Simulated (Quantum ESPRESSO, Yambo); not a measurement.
# Quasiparticle gap of ZrS2 (1T monolayer) in Yambo, part 2 of 2

Wanted: ground state, empty states, screening and self-energy for ZrS2 (1T monolayer).

Quantum ESPRESSO 7.5 and Yambo 5.3.0; PBE and many-body steps on it, plane waves. Known limits of the many-body steps: not at the basis limit; no spin-orbit coupling.

So far. Step 2 (Ground state): The gap is indirect, with the least direct gap 0.46 eV higher. Step 3 (Empty states on the mesh, 6×6×1 mesh, 100 bands): On this mesh the gap is 1.208 eV.

## Step 5: Screening and self-energy, 6×6×1 mesh, 100 bands, screening to 108.8 eV

G0W0 replaces the xc potential by the self-energy, built once from these orbitals. Only a window of levels is corrected, while the sums run over the empty bands that the input names.

This step: G0W0 on PBE, plane waves, norm-conserving pseudopotentials.

File gw1.in:

```
HF_and_locXC
gw0
dyson
ppa
em1d
rim_cut
rim_w
RandQpts= 3000000
RandGvec= 100 RL
CUTGeo= "slab z"
RandGvecW= 9 RL
EXXRLvcs= 58 Ry
VXCRLvcs= 232 Ry
Chimod= "HARTREE"
% BndsRnXp
 1 | 100 |
%
NGsBlkXp= 8 Ry
% LongDrXp
 1 | 1 | 0 |
%
% GbndRnge
 1 | 100 |
%
DysSolver= "n"
ExtendOut
PPAPntXp= 27.21138 eV
% QPkrange
 1 | 1 | 11 | 14 |
 4 | 4 | 11 | 14 |
%
```

The run is started by

```
OMP_NUM_THREADS=2 mpirun -n 4 yambo -F gw1.in -J gw1 -C gw1 > gw1.log
```

The log of the run:

```text
 Yambo, version 5.3.0

 [02] CORE Variables Setup
 =========================

  [... cell, symmetries and grids as in the set-up ...]

  [02.05] Energies & Occupations
  ==============================

  [X] === General ===
  [X] Electronic Temperature                        :  0.000000  0.000000 [eV K]
  [X] Bosonic    Temperature                        :  0.000000  0.000000 [eV K]
  [X] Finite Temperature mode                       : no
  [X] El. density                                   :  0.12727E+24 [cm-3]
  [X] Fermi Level                                   : -1.616071 [eV]

  [X] === Gaps and Widths ===
  [X] Conduction Band Min                           :  1.207987 [eV]
  [X] Valence Band Max                              :  0.000000 [eV]
  [X] Filled Bands                                  :  12
  [X] Empty Bands                                   :   13  100
  [X] Direct Gap                                    :  1.689272 [eV]
  [X] Direct Gap localized at k                     :  1
  [X] Indirect Gap                                  :  1.207987 [eV]
  [X] Indirect Gap between kpts                     :   1   4
  [X] Last valence band width                       :  1.504585 [eV]
  [X] 1st conduction band width                     :  1.169630 [eV]

 [03] Transferred momenta grid and indexing
 ==========================================

 IBZ Q-points                                      :   7
 BZ  Q-points                                      :   36

 K/Q-points units:
 rlu = crystal or reduced units; cc = cartesian coordinates; iku = interal k-units

 Q [1]          [rlu]:  0.000000  0.000000  0.000000
 Q [2]          [rlu]:  0.95280E-17  0.16667       0.0000
 Q [3]          [rlu]:  0.19056E-16  0.33333       0.0000
 Q [4]          [rlu]: -0.28584E-16 -0.50000       0.0000
 Q [5]          [rlu]:  0.166667  0.166667  0.000000
 Q [6]          [rlu]:  0.166667  0.333333  0.000000
 Q [7]          [rlu]:  0.333333  0.333333  0.000000

 [04] Coloumb potential Random Integration (RIM)
 ===============================================

 Performing RIM of v_slab

  [04.01] RIM initialization
  ==========================

  * Diagonal components only detected *

  8 x (sBL volume)        :  0.043315 [a.u.]
  sBZ random points       :  3000000
  Points outside the sBZ  :  24000829
  RL volume               :  0.194919 [a.u.]
  Integrated volume       :  0.194912 [a.u.]

  [04.02] RIM integrals
  =====================

  Gamma point sphere radius             :  0.040727 [a.u.]
  Points outside the sphere             :  2398884
  [Int_sBZ(q=0) 1/q^2]*(Vol_sBZ)^(-1/3) =:  7.554107
                                 should be <:  7.795600

  Summary of Coulomb integrals for non-metallic bands |Q|[au] RIM/Bare

  Q [1] 0.100000E-4 0.969022 * Q [2] 0.173452 1.029086
  Q [5] 0.300428 1.033038 * Q [3] 0.346905 1.028311
  Q [6] 0.458912 1.018885 * Q [4] 0.520357 1.015272
  Q [7] 0.600856 1.011520
  Non-periodic chartesian directions : none
  Optical renormalization            :  30.23562 [au]
  Polarizability dimension           : length

 [05] Coloumb potential CutOffslab
 =================================

 Cut directionsZ
 Slab Cutoff:Z
 Symmetry test passed : yes

 [06] Dipoles
 ============

  [06.01] Setup: observables and procedures
  =========================================

  [WARNING] [x,Vnl] slows the Dipoles computation. To neglect it rename the ns.kb_pp file

 [07] Dynamic Dielectric Matrix (PPA)
 ====================================

 [WR./gw1//ndb.pp]---------------------------------------------------------------
  Brillouin Zone Q/K grids (IBZ/BZ)                :    7   36    7   36
  RL vectors                                       :  11833 [WF]
  Coulomb cutoff potential                         : slab z
  Electronic Temperature                           :  0.000000 [K]
  Bosonic    Temperature                           :  0.000000 [K]
  PPA    diel. fun.  energies                      : Perdew, Burke & Ernzerhof(X)+Perdew, Burke & Ernzerhof(C)
  wavefunctions                                    : Perdew, Burke & Ernzerhof(X)+Perdew, Burke & Ernzerhof(C)
  Global Gauge                                     : length
  X matrix size                                    :   525
  X band range                                     :    1  100
  X e/h energy range                               : -1.000000 -1.000000 [eV]
  X Time ordering                                  : R
  X Hxc Kernel                                     : HARTREE
  X Drude frequency                                :  0.000000  0.000000
  X poles                                          :  100.0000 [o/o]
  RL vectors in the sum                            :  11833
  [r,Vnl] included                                 : yes
  Field direction                                  :  0.707107E-5  0.707107E-5   0.00000
  BZ energy Double Grid                            : no
  BZ energy DbGd points                            : 0
  BZ Q point size factor                           : -1.000000
  X Optical Averaged directions                    : none

 [08] Local Exchange-Correlation + Non-Local Fock
 ================================================

 [VXC] Plane waves :   75831
 [EXS] Plane waves :   9583

 QP @ state[ 1 ] K range:  1  1
 QP @ state[ 1 ] b range:  11  14
 QP @ state[ 2 ] K range:   4   4
 QP @ state[ 2 ] b range:  11  14

 [xc] Functional : Perdew, Burke & Ernzerhof(X)+Perdew, Burke & Ernzerhof(C)
 [xc] LIBXC used to calculate xc functional
  PP Number of Atomic Species                      :  2
  NLCC RL compoments                               :   75831
  PP Number of Atomic Species                      :  2
  NLCC RL compoments                               :   75831

 [xc] E_xc :  -10.43635 [Ha]
      E_xc :  -20.87270 [Ry]

  Local XC kind (lXC) : Perdew, Burke & Ernzerhof(X)+Perdew, Burke & Ernzerhof(C)
  Non-Local XC kind (nlXC) : Hartree-Fock

  Corrections @ K [1] :  [eV]
 <11|nlXC|11> = -15.89479 -0.14596E-16 <11|lXC|11> = -13.53558 -0.94408E-16
 <12|nlXC|12> = -15.89479  0.55422E-17 <12|lXC|12> = -13.53558  0.23602E-16
 <13|nlXC|13> = -8.591597  0.13810E-17 <13|lXC|13> = -13.98051  0.000000
 <14|nlXC|14> = -8.591585 -0.77693E-18 <14|lXC|14> = -13.98051  0.94408E-16

  Corrections @ K [4] :  [eV]
 <11|nlXC|11> = -15.70093 -0.75899E-17 <11|lXC|11> = -12.61017 -0.78182E-16
 <12|nlXC|12> = -16.08758 -0.23777E-17 <12|lXC|12> = -13.17224  0.47204E-16
 <13|nlXC|13> = -8.413615  0.42571E-18 <13|lXC|13> = -12.97818 -0.28323E-15
 <14|nlXC|14> = -8.692662  0.69589E-18 <14|lXC|14> = -15.30924 -0.56645E-15

 [09] Dyson equation: Newton solver
 ==================================

  [09.01] RIM-W interpolation
  ===========================

  [WARNING] RIM-W works only for 2D semiconductors with slab cutoff
  Found compatible q grid: 2D
  q_min[ 1 ]:  0.16667      0.11043E-11   0.0000     [rlu]
   0.166667  0.083333  0.000000 [iku]
  q_min[ 2 ]:  0.95280E-17  0.16667       0.0000     [rlu]
   0.10433E-10  0.16667       0.0000     [iku]
  G-vectors :   9
  G-vectors loaded:   63
  Number of interpolated frequencies:  2

  Evaluating coefficients q = 0
  Evaluating coefficients q = 0

  [09.02] RIM-W integrals
  =======================

  8 x (sBL volume)        :  0.043315 [a.u.]
  sBZ random points       :  3000000
  Points outside the sBZ  :  24000829
  RL volume               :  0.194919 [a.u.]
  Integrated volume       :  0.194912 [a.u.]

  [09.03] RIM integrals
  =====================

  Comparison between head Wc = W - v averages: < Wc > [au] RIM-W/RIM

   < -Wc [Q = 1] > 0.330130E-1 0.415979E-4 * < -Wc [Q = 2] > 0.004774 0.004591
   < -Wc [Q = 3] > 0.861946E-3 0.844917E-3 * < -Wc [Q = 4] > 0.295469E-3 0.292471E-3
   < -Wc [Q = 5] > 0.001253 0.001223 * < -Wc [Q = 6] > 0.414562E-3 0.409769E-3
   < -Wc [Q = 7] > 0.199472E-3 0.198080E-3

  Comparison between head Wc = W - v averages: < Wc > [au] RIM-W/RIM

   < -Wc [G = 1,G`=0] > 0.330130E-1 0.415979E-4 * < -Wc [G = 2,G`=0] >-0.002136 0.000000
   < -Wc [G = 3,G`=0] >-0.002136 0.000000 * < -Wc [G = 4,G`=0] > 0.501533E-4  0.00000
   < -Wc [G = 5,G`=0] > 0.501343E-4  0.00000 * < -Wc [G = 6,G`=0] > 0.115215E-3  0.00000
   < -Wc [G = 7,G`=0] > 0.115249E-3  0.00000 * < -Wc [G = 8,G`=0] >-0.327881E-4  0.00000
   < -Wc [G = 9,G`=0] >-0.327937E-4  0.00000

 [10] G0W0 (W PPA)
 =================

 [  GW  ] Bands range     :    1  100
 [GW/PPA] G damping       :  0.100000 [eV]

 QP @ state[ 1 ] K range:  1  1
 QP @ state[ 1 ] b range:  11  14
 QP @ state[ 2 ] K range:   4   4
 QP @ state[ 2 ] b range:  11  14

  Sc/G bands                                       :    1  100
  Sc/G damping                                     :  0.100000 ev
  Sc bands terminator                              : no
  Sx RL components                                 :   9583

  QP @ state[ 1 ] K range                          :  1  1
  QP @ state[ 1 ] b range                          :  11  14
  QP @ state[ 2 ] K range                          :   4   4
  QP @ state[ 2 ] b range                          :  11  14
  GF energies kind                                 : Perdew, Burke & Ernzerhof(X)+Perdew, Burke & Ernzerhof(C)
  GF WF`s kind                                     : Perdew, Burke & Ernzerhof(X)+Perdew, Burke & Ernzerhof(C)
  Xs energies kind                                 : Perdew, Burke & Ernzerhof(X)+Perdew, Burke & Ernzerhof(C)
  Xs WF`s kind                                     : Perdew, Burke & Ernzerhof(X)+Perdew, Burke & Ernzerhof(C)

 [14] Game Over & Game summary
```

Numbers from this step:

- G0W0 gap on the points computed: 2.707 eV
- starting gap on the mesh: 1.208 eV
- k of the valence top: 0, 0, 0
- k of the conduction bottom: 0, -0.5, 0
- least direct G0W0 gap on the computed points: 3.399 eV
- Z at the valence top: 0.7470
- Z at the conduction bottom: 0.7581

The gap on the mesh goes from 1.21 eV to 2.71 eV, a correction of +1.50 eV. The start differs from the 1.23 eV found before because the two sample other k points.

Limits: finite bands, cutoff and mesh; no spin-orbit coupling. v1 is the top filled band, c1 the lowest empty one. The levels before and after the correction (eV, zero at the valence-band top of each column):

|  | conduction bottom | valence top |
| --- | --- | --- |
| Kohn-Sham | 1.21 | 0.00 |
| G0W0 | 2.71 | 0.00 |

|  | level | energy (eV) |
| --- | --- | --- |
| Kohn-Sham | Γ v2-v1 | 0.000 |
| Kohn-Sham | Γ c1-c2 | 1.689 |
| Kohn-Sham | (0 -0.5 0) v2 | -1.101 |
| Kohn-Sham | (0 -0.5 0) v1 | -0.927 |
| Kohn-Sham | (0 -0.5 0) c1 | 1.208 |
| Kohn-Sham | (0 -0.5 0) c2 | 3.352 |
| G0W0 | Γ v2-v1 | 0.000 |
| G0W0 | Γ c1-c2 | 3.399 |
| G0W0 | (0 -0.5 0) v2 | -1.269 |
| G0W0 | (0 -0.5 0) v1 | -1.033 |
| G0W0 | (0 -0.5 0) c1 | 2.707 |
| G0W0 | (0 -0.5 0) c2 | 5.292 |

## Step 6: Where the time went

Times are wall times on the hardware named with each run, good to a factor of about two.

| step | time | memory (GiB) |
| --- | --- | --- |
| ground state | 7.7 s | 0.75 |
| empty states on the mesh | 10 s | 0.75 |

## Step 7: What came out

```json
{"PBE gap": "1.23 eV, indirect", "G0W0 gap on the mesh": "2.71 eV", "GW settings": "6×6×1 mesh, 100 bands, screening to 108.8 eV, Godby-Needs plasmon pole", "known limits": "not at the basis limit; no spin-orbit coupling"}
```

**Reading.** G0W0 moves the gap on the mesh from 1.21 eV to 2.71 eV (+1.50 eV), with Z of 0.75 and 0.76 at the edges. Only 2 of the mesh's irreducible points were corrected, so a valley elsewhere could overtake. The dearest step here is «screening and self-energy». Bands and cutoff are finite, so the gap is not at the basis limit. The miss can reach some tenths of an eV and take either sign; the mesh is an error of its own. In the G0W0 run levels were corrected at 2 k points alone, so a gap called «on the mesh» is the least over those, and an edge elsewhere would be missed. The many-body steps are scalar-relativistic: spin-orbit coupling is not in them.

[Paths, hosts, dates, memory and timing lines, banners, echoed tables and standing remarks are left out of the program output.]

[Logs are printed without paths, hosts, clocks, repeated set-up lines and the standing remarks that a program may print on its own settings, such as how far it seeks lower states.]

[Runs of the session that timed out or met a known fault of the program may be left out.]

[Hosts, paths, dates, database ids (printed as entryN), source tags and the programs' standing remarks are cut or masked in the printed files.]
